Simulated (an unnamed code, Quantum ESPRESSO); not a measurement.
# In2Te2, 1 layer: the gap on the mesh at a withheld member of a series

**Set-up.** Quantum ESPRESSO 7.5, PBE, SG15 norm-conserving. Cell and atoms are relaxed under PBE (GBRV files) and held. Screened hybrids with norm-conserving files, screening 0.106 per bohr, fixed occupations, a 9×9×1 mesh with exchange on 3×3×1 q points. Levels count from the potential in the middle of the vacuum. The series steps the share of short-range exact exchange (0.25 is HSE06, 0 is PBE).

```tsv
share of short-range exact exchange	gap on the mesh (eV)
0	1.349
0.1	1.597
0.15	1.729
0.25	2.009
0.3	2.156
0.4	2.461
```

One more run was made and is withheld. What is the gap on the mesh at 0.2?

By hand: The rows at 0.15 and 0.25 give a slope of (2.009 − (1.729))/(0.25 − (0.15)) = 2.8, so a straight line gives 1.869 eV. A parabola through these and the row at 0.1 gives 1.866 eV.

What the calculation gave: 1.866 eV. The line misses by +0.003 and the parabola by 0.000 eV. Both misses are under 5 % of the step from the nearer row.

Caveats: Gaps are those of the mesh; no spin-orbit coupling; the q mesh was not tested; the geometry stays that of PBE.

Measured cost of this study's runs, whether or not they are used above (InTe, 4 atoms), all on 8 MPI ranks of Arm Neoverse V2, shared host:

| program | run | level | k-mesh | cutoff | runs | wall time |
| --- | --- | --- | --- | --- | --- | --- |
| Quantum ESPRESSO's pw.x | SCF | PBE | 9×9×1 | 60 Ry | 1 | 21 s |
| Quantum ESPRESSO's pp.x | post-processing | PBE | – | – | 1 | 0.75 s |
| Quantum ESPRESSO's pw.x | SCF | screened hybrid | 9×9×1 | 60 Ry | 5 | 2.3 to 4.2 min each |
| Quantum ESPRESSO's pp.x | post-processing | screened hybrid | – | – | 5 | 0.76 to 0.77 s each |
| Quantum ESPRESSO's pw.x | SCF | HSE06 | 9×9×1 | 60 Ry | 1 | 3.3 min |
| Quantum ESPRESSO's pp.x | post-processing | HSE06 | – | – | 1 | 0.76 s |

Each time is that of one step. Some steps read the files of earlier runs, which need not all be listed here.

[Logs are printed without paths, hosts, clocks, repeated set-up lines and the standing remarks that a program may print on its own settings, such as how far it seeks lower states.]
